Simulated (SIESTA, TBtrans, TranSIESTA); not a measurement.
**Green-function transport: 3 layers of Nb in Li(110), on the host's in-plane sites (relaxed at zero bias, lead layers held)**

Which level of theory is enough for the transmission of 3 layers of Nb in Li(110), on the host's in-plane sites (relaxed at zero bias, lead layers held)? The current runs along the third cell vector; the first and last atoms are layers of the leads.

Calculated with SIESTA 5.4.2, TranSIESTA 5.4.2 and TBtrans 5.4.2; PBE, numerical atomic orbitals (DZP), PseudoDojo norm-conserving files converted to PSML; other levels are named step by step, in the first sound run; inputs show where later runs differ.

**1. Starting point**

The cell holds 16 atoms: 13 Li and 3 Nb. Its edges and angles: a = 3.440 Å, b = 2.979 Å, c = 38.182 Å, α = 90.0°, β = 90.0°, γ = 54.7°. Regions: left electrode layer, 4 atoms (4 Li); scattering region, 8 atoms (5 Li and 3 Nb); right electrode layer, 4 atoms (4 Li). The structure's axis is c.

**2. Relaxing the channel**

Contact distances set the coupling to the leads, so they are relaxed before any transport step; the lead layers are held so that they stay copies of the electrode cell.

RELAX.fdf

```
SystemLabel RELAX
NumberOfAtoms 16
NumberOfSpecies 2
%block ChemicalSpeciesLabel
  1 3 Li
  2 41 Nb
%endblock ChemicalSpeciesLabel
LatticeConstant 1.0 Ang
%block LatticeVectors
  3.440000 0.000000 0.000000
  1.720000 2.432447 0.000000
  0.000000 0.000000 38.181812
%endblock LatticeVectors
AtomicCoordinatesFormat Ang
%block AtomicCoordinatesAndAtomicSpecies
  0.000000 0.000000 1.216224 1
  1.720000 0.000000 3.648671 1
  0.000000 0.000000 6.081118 1
  1.720000 0.000000 8.513566 1
  0.000000 0.000000 10.946013 1
  1.720000 0.000000 13.378460 1
  0.000000 0.000000 15.688017 2
  1.720000 0.000000 17.874682 2
  0.000000 0.000000 20.061348 2
  1.720000 0.000000 22.370904 1
  0.000000 0.000000 24.803352 1
  1.720000 0.000000 27.235799 1
  0.000000 0.000000 29.668246 1
  1.720000 0.000000 32.100694 1
  0.000000 0.000000 34.533141 1
  1.720000 0.000000 36.965588 1
%endblock AtomicCoordinatesAndAtomicSpecies
XC.Functional GGA
XC.Authors PBE
PAO.BasisSize DZP
PAO.EnergyShift 0.01 Ry
PAO.SplitNorm 0.15
Mesh.Cutoff 300 Ry
ElectronicTemperature 800 K
Spin non-polarized
MaxSCFIterations 100
SCF.MustConverge false
SCF.DM.Tolerance 0.0002
SCF.H.Tolerance 0.002 eV
SCF.Mixer.Method Pulay
SCF.Mixer.Weight 0.05
SCF.Mixer.History 10
WriteMullikenPop 1
PAO.Polarization.NonPerturbative true
%block kgrid.MonkhorstPack
  8 0 0 0.0
  0 10 0 0.0
  0 0 2 0.0
%endblock kgrid.MonkhorstPack
Diag.ParallelOverK true
MD.TypeOfRun Broyden
MD.Steps 40
MD.MaxForceTol 0.05 eV/Ang
MD.MaxDispl 0.15 Ang
Geometry.Must.Converge false
WriteForces true
WriteMDXmol true
%block Geometry.Constraints
  atom [1 -- 4]
  atom [13 -- 16]
%endblock Geometry.Constraints
```

Command:

```sh
> OMP_NUM_THREADS=1 mpirun -n 4 siesta RELAX.fdf > relax.out
```

What it wrote:

```text
[set-up: chosen lines alone; mixer, timer, moment and ruler lines and repeats of a warning are left out throughout]
                           *  WELCOME TO SIESTA  *
reinit: Reading from file RELAX.fdf
reinit: System Label: RELAX
Semicore shell(s) with  2 electrons included in the valence for Li
Semicore shell(s) with  8 electrons included in the valence for Nb
%block PAO.Basis                 # Define Basis set
# WARNING: This information might be incomplete!
Li                    3                    # Species label, number of l-shells
 n=1   0   1                         # n, l, Nzeta
   2.447
   1.000
 n=2   0   2                         # n, l, Nzeta
   8.986      6.783
   1.000      1.000
 n=2   1   1                         # n, l, Nzeta
   8.986
   1.000
Nb                    5                    # Species label, number of l-shells
 n=4   0   1                         # n, l, Nzeta
   3.051
   1.000
 n=5   0   2                         # n, l, Nzeta
   7.969      5.996
   1.000      1.000
 n=4   1   1                         # n, l, Nzeta
   3.497
   1.000
 n=5   1   1                         # n, l, Nzeta
   7.969
   1.000
 n=4   2   2                         # n, l, Nzeta
   6.142      4.248
   1.000      1.000
%endblock PAO.Basis
siesta: System type = bulk
initatomlists: Number of atoms, orbitals, and projectors:     16   135   158
redata: Spin configuration                          = none
redata: Mesh Cutoff                                 =   300.0000 Ry
redata: Max. number of SCF Iter                     =      100
Total number of electrons:    78.000000
siesta: k-grid: Number of k-points = 93
  [ 1 -- 4 ]
  [ 13 -- 16 ]
                        Begin Broyden opt. move =      0
Attempting to read DM from file... Failed...
InitMesh: MESH = 30 x 30 x 400 = 360000
InitMesh: Mesh cutoff (required, used) =   300.000   303.326 Ry
[...]
iscf     Eharris(eV)        E_KS(eV)     FreeEng(eV)     dDmax    Ef(eV) dHmax(eV)
   scf:    1    -1405.258989    -5568.699800    -5568.851302  0.674325 -4.889392491.821357
   scf:    2    16367.496376    -1876.230097    -1876.290975  3.261216-21.003575846.593168
   scf:    3    -4906.241205    -3542.435829    -3542.519273  1.172377 -8.182699662.027304
   scf:    4    -3563.617939    -3553.032022    -3553.115720  0.007910 -8.160736660.992609
   scf:    5    -3999.442650    -3778.862640    -3778.945345  0.234814 -7.910428637.442538
   scf:    6    -2578.419386    -3195.331487    -3195.398115  0.592346-11.282796699.667774
   scf:    7       67.193544    -6332.005482    -6332.126287  1.942677 -5.558347355.149067
   scf:    8    55465.369837    16997.979270    16997.907829 15.134592 -6.717954**********
   scf:    9   -12408.098165     -269.506287     -269.621464 14.215200 -5.040564815.602321
   scf:   10    46739.368658    19970.302881    19970.262978 23.087643-14.367500**********
   scf:   11    68127.037888    42344.066774    42343.819043 61.013162-15.970863**********
   scf:   12    31865.320076    -3400.194787    -3400.264805 85.372011-17.442450680.140758
[... 175 or more further cycles, with the geometry moves between them ...]
   scf:    3   -13793.054222    -7533.064732    -7533.243469 97.247666 -5.618742100.713185
   scf:    4    -7636.599010    -7627.028891    -7627.185843  0.106025 -5.739922  6.497856
   scf:    5    -7627.498716    -7627.365451    -7627.521952  0.006340 -5.743132  2.583819
   scf:    6    -7625.913403    -7627.051156    -7627.206057  0.010107 -5.753898  6.223925
   scf:    7    -7626.927577    -7627.380161    -7627.536893  0.009824 -5.743113  2.598915
   scf:    8    -7627.428430    -7627.405987    -7627.562606  0.000927 -5.743875  2.011471
   scf:    9    -7626.715307    -7627.260333    -7627.415692  0.006263 -5.751660  4.307778
   scf:   10    -7627.435489    -7627.446500    -7627.602820  0.004499 -5.746174  0.156650
   scf:   11    -7627.422469    -7627.439407    -7627.595470  0.001107 -5.747698  0.900453
   scf:   12    -7627.447318    -7627.446732    -7627.602995  0.001122 -5.746788  0.048550
   scf:   13    -7627.446446    -7627.446666    -7627.602959  0.000499 -5.746844  0.086566
   scf:   14    -7627.446788    -7627.446758    -7627.603022  0.000107 -5.747068  0.001701
SCF Convergence by DM+H criterion
max |DM_out - DM_in|         :     0.0001066059
max |H_out - H_in|      (eV) :     0.0017012698
SCF cycle converged after 14 iterations
[...]
siesta: E_KS(eV) =            -7627.4468
[...]
Max    0.041333    constrained
[...]
outcoor: Relaxed atomic coordinates (Ang):
[...]
siesta: Final energy (eV):
siesta:  Band Struct. =   -2580.814777
siesta:       Kinetic =    3320.588324
siesta:       Hartree =   23997.538279
siesta:         Edftu =       0.000000
siesta:       Eso     =       0.000000
siesta:    Ext. field =       0.000000
siesta:         Exch. =   -1546.248210
siesta:         Corr. =    -106.747794
siesta:     Bulk bias =       0.000000
siesta:   Exch.-corr. =   -1652.996004
siesta:  Ion-electron =  -52335.441818
siesta:       Ion-ion =   19042.864461
siesta:       Ekinion =       0.000000
siesta: D3 dispersion =       0.000000
siesta:         Total =   -7627.446758
siesta:         Fermi =      -5.747068
[...]
WARNING: BASIS_ENTHALPY and BASIS_HARRIS_ENTHALPY files are deprecated. They will be removed in future releases.
[...]
Mulliken Atomic Populations:
Atom #   charge [q] valence [e]  Species
     1    -0.000078    3.000078  Li
     2    -0.000352    3.000352  Li
     3    -0.001826    3.001826  Li
     4     0.000390    2.999610  Li
     5     0.022380    2.977620  Li
     6    -0.084793    3.084793  Li
     7     0.083214   12.916786  Nb
     8    -0.037261   13.037261  Nb
     9     0.083057   12.916943  Nb
    10    -0.084856    3.084856  Li
    11     0.022495    2.977505  Li
    12     0.000393    2.999607  Li
    13    -0.001923    3.001923  Li
    14    -0.000329    3.000329  Li
    15    -0.000047    3.000047  Li
    16    -0.000465    3.000465  Li
--------------------
 Total    -0.000000
[...]
Job completed
Job completed
```

It took 3.9 min on 4 MPI ranks of Arm Neoverse V2, shared host; peak memory 0.98 GiB.

Step by step:

```csv
step,energy less that of the first step (eV)
1,0.0000
2,-0.0087
3,-0.0315
4,-0.0240
5,-0.0321
```

The atoms that moved most (Å):

```csv
atom,dx,dy,dz,length
Nb9,0.000,0.000,-0.042,0.042
Nb7,0.000,0.000,0.041,0.041
Li6,0.000,0.000,-0.036,0.036
Li10,0.000,0.000,0.036,0.036
Li5,0.000,0.000,-0.006,0.006
Li11,0.000,0.000,0.005,0.005
```

The relaxed structure:

```cif
data_structure
_symmetry_space_group_name_H-M 'P 1'
_symmetry_Int_Tables_number 1
_cell_length_a 3.4400
_cell_length_b 2.9791
_cell_length_c 38.1818
_cell_angle_alpha 90.000
_cell_angle_beta 90.000
_cell_angle_gamma 54.736
_cell_volume 319.49
loop_
_atom_site_label
_atom_site_type_symbol
_atom_site_fract_x
_atom_site_fract_y
_atom_site_fract_z
_atom_site_occupancy
Li1 Li 0.00000 0.00000 0.03185 1
Li2 Li 0.50000 0.00000 0.09556 1
Li3 Li 0.00000 0.00000 0.15927 1
Li4 Li 0.50000 0.00000 0.22297 1
Li5 Li 0.00000 0.00000 0.28652 1
Li6 Li 0.50000 0.00000 0.34944 1
Nb7 Nb 0.00000 0.00000 0.41194 1
Nb8 Nb 0.50000 0.00000 0.46815 1
Nb9 Nb 0.00000 0.00000 0.52432 1
Li10 Li 0.50000 0.00000 0.58685 1
Li11 Li 0.00000 0.00000 0.64975 1
Li12 Li 0.50000 0.00000 0.71323 1
Li13 Li 0.00000 0.00000 0.77703 1
Li14 Li 0.50000 0.00000 0.84073 1
Li15 Li 0.00000 0.00000 0.90444 1
Li16 Li 0.50000 0.00000 0.96815 1
```

Numbers from this step:

```
free energy                            : -7627.6030 eV
Fermi energy                           : -5.747 eV
orbitals                               : 135
largest force component on a free atom : 0.04133 eV/Å
geometry steps                         : 6
```

The path lists 5 of the run's 6 geometries; the energy of the last one is missing from the table. From the first geometry to the last the energy changes by -0.0315 eV.

**3. One principal layer of the lead**

This step: PBE, numerical atomic orbitals (DZP), PseudoDojo norm-conserving files converted to PSML; periodic bulk run (SIESTA 5.4.2).

System of this step: principal layer of the lead. The cell holds 4 atoms: 4 Li. Cell: a = 3.440 Å, b = 2.979 Å, c = 9.730 Å, α = 90.0°, β = 90.0°, γ = 54.7°. The structure's axis is c.

First the electrode alone: a periodic run of one principal layer, saved for the self-energies. Its Fermi level is the reference for all that follows.

ELEC.fdf

```
SystemLabel ELEC
NumberOfAtoms 4
NumberOfSpecies 2
%block ChemicalSpeciesLabel
  1 3 Li
  2 41 Nb
%endblock ChemicalSpeciesLabel
LatticeConstant 1.0 Ang
%block LatticeVectors
  3.440000 0.000000 0.000000
  1.720000 2.432447 0.000000
  0.000000 0.000000 9.729789
%endblock LatticeVectors
AtomicCoordinatesFormat Ang
%block AtomicCoordinatesAndAtomicSpecies
  0.000000 0.000000 1.216224 1
  1.720000 0.000000 3.648671 1
  0.000000 0.000000 6.081118 1
  1.720000 0.000000 8.513566 1
%endblock AtomicCoordinatesAndAtomicSpecies
XC.Functional GGA
XC.Authors PBE
PAO.BasisSize DZP
PAO.EnergyShift 0.01 Ry
PAO.SplitNorm 0.15
Mesh.Cutoff 300 Ry
ElectronicTemperature 300 K
Spin non-polarized
MaxSCFIterations 200
SCF.MustConverge true
SCF.DM.Tolerance 0.0001
SCF.H.Tolerance 0.001 eV
SCF.Mixer.Method Pulay
SCF.Mixer.Weight 0.05
SCF.Mixer.History 10
WriteMullikenPop 1
PAO.Polarization.NonPerturbative true
%block kgrid.MonkhorstPack
  8 0 0 0.0
  0 10 0 0.0
  0 0 10 0.0
%endblock kgrid.MonkhorstPack
Diag.ParallelOverK true
TS.HS.Save true
TS.DE.Save true
```

Command:

```sh
> OMP_NUM_THREADS=1 mpirun -n 4 siesta ELEC.fdf > dzp.lead.out
```

What it wrote:

```text
[set-up: chosen lines alone; mixer, timer, moment and ruler lines and repeats of a warning are left out throughout]
                           *  WELCOME TO SIESTA  *
reinit: Reading from file ELEC.fdf
reinit: System Label: ELEC
Semicore shell(s) with  2 electrons included in the valence for Li
Semicore shell(s) with  8 electrons included in the valence for Nb
%block PAO.Basis                 # Define Basis set
# WARNING: This information might be incomplete!
Li                    3                    # Species label, number of l-shells
 n=1   0   1                         # n, l, Nzeta
   2.447
   1.000
 n=2   0   2                         # n, l, Nzeta
   8.986      6.783
   1.000      1.000
 n=2   1   1                         # n, l, Nzeta
   8.986
   1.000
Nb                    5                    # Species label, number of l-shells
 n=4   0   1                         # n, l, Nzeta
   3.051
   1.000
 n=5   0   2                         # n, l, Nzeta
   7.969      5.996
   1.000      1.000
 n=4   1   1                         # n, l, Nzeta
   3.497
   1.000
 n=5   1   1                         # n, l, Nzeta
   7.969
   1.000
 n=4   2   2                         # n, l, Nzeta
   6.142      4.248
   1.000      1.000
%endblock PAO.Basis
siesta: System type = bulk
initatomlists: Number of atoms, orbitals, and projectors:      4    24    32
redata: Spin configuration                          = none
redata: Mesh Cutoff                                 =   300.0000 Ry
redata: Max. number of SCF Iter                     =      200
Total number of electrons:    12.000000
siesta: k-grid: Number of k-points = 449
Attempting to read DM from file... Failed...
InitMesh: MESH = 30 x 30 x 108 = 97200
InitMesh: Mesh cutoff (required, used) =   300.000   315.296 Ry
[...]
iscf     Eharris(eV)        E_KS(eV)     FreeEng(eV)     dDmax    Ef(eV) dHmax(eV)
   scf:    1     -775.497013     -783.423222     -783.427699  0.743180 -6.049094  0.388441
   scf:    2     -783.423379     -783.423301     -783.427775  0.000385 -6.049875  0.367870
   scf:    3     -783.424665     -783.424002     -783.428441  0.006982 -6.063869  0.000390
   scf:    4     -783.424002     -783.424002     -783.428442  0.000119 -6.064103  0.001371
   scf:    5     -783.424002     -783.424002     -783.428441  0.000084 -6.064112  0.002562
   scf:    6     -783.424002     -783.424002     -783.428442  0.000045 -6.064153  0.000217
SCF Convergence by DM+H criterion
max |DM_out - DM_in|         :     0.0000447926
max |H_out - H_in|      (eV) :     0.0002166836
SCF cycle converged after 6 iterations
[...]
siesta: E_KS(eV) =             -783.4240
[...]
Max    0.000001    constrained
[...]
siesta: Final energy (eV):
siesta:  Band Struct. =    -450.786847
siesta:       Kinetic =     568.481640
siesta:       Hartree =     195.380413
siesta:         Edftu =       0.000000
siesta:       Eso     =       0.000000
siesta:    Ext. field =       0.000000
siesta:         Exch. =    -171.629953
siesta:         Corr. =     -10.054896
siesta:     Bulk bias =       0.000000
siesta:   Exch.-corr. =    -181.684849
siesta:  Ion-electron =   -1176.447125
siesta:       Ion-ion =    -189.154082
siesta:       Ekinion =       0.000000
siesta: D3 dispersion =       0.000000
siesta:         Total =    -783.424002
siesta:         Fermi =      -6.064153
[...]
WARNING: BASIS_ENTHALPY and BASIS_HARRIS_ENTHALPY files are deprecated. They will be removed in future releases.
[...]
Mulliken Atomic Populations:
Atom #   charge [q] valence [e]  Species
     1     0.000000    3.000000  Li
     2    -0.000000    3.000000  Li
     3    -0.000000    3.000000  Li
     4     0.000000    3.000000  Li
--------------------
 Total    -0.000000
[...]
Job completed
Job completed
```

Wall time 3.7 s (4 MPI ranks); peak memory 0.76 GiB.

This step gave:

```yaml
free_energy: -783.4284 eV
fermi_energy: -6.064 eV
orbitals: 24
largest_coupling_past_the_next_principal_layer: 0 eV
```

SIESTA lists orbital radii in bohr. The longest on the lead's atoms, 8.99 bohr, is 4.76 Å, so two such orbitals overlap up to 9.51 Å; the nearest atoms of layers two apart are 12.28 Å apart. The projectors of the pseudopotentials let the Hamiltonian reach a little farther than the overlap.

A principal layer may touch only the next one. The stored Hamiltonian has no element past the next layer.

(Part 1 of 4 ends here.)

[Logs are printed without paths, hosts, clocks, repeated set-up lines and the standing remarks that a program may print on its own settings, such as how far it seeks lower states.]

[Hosts, paths, dates, database ids (printed as entryN), source tags and the programs' standing remarks are cut or masked in the printed files.]

[The hand estimate by Mott's formula is printed only where it lies within 25 % of the full integral.]
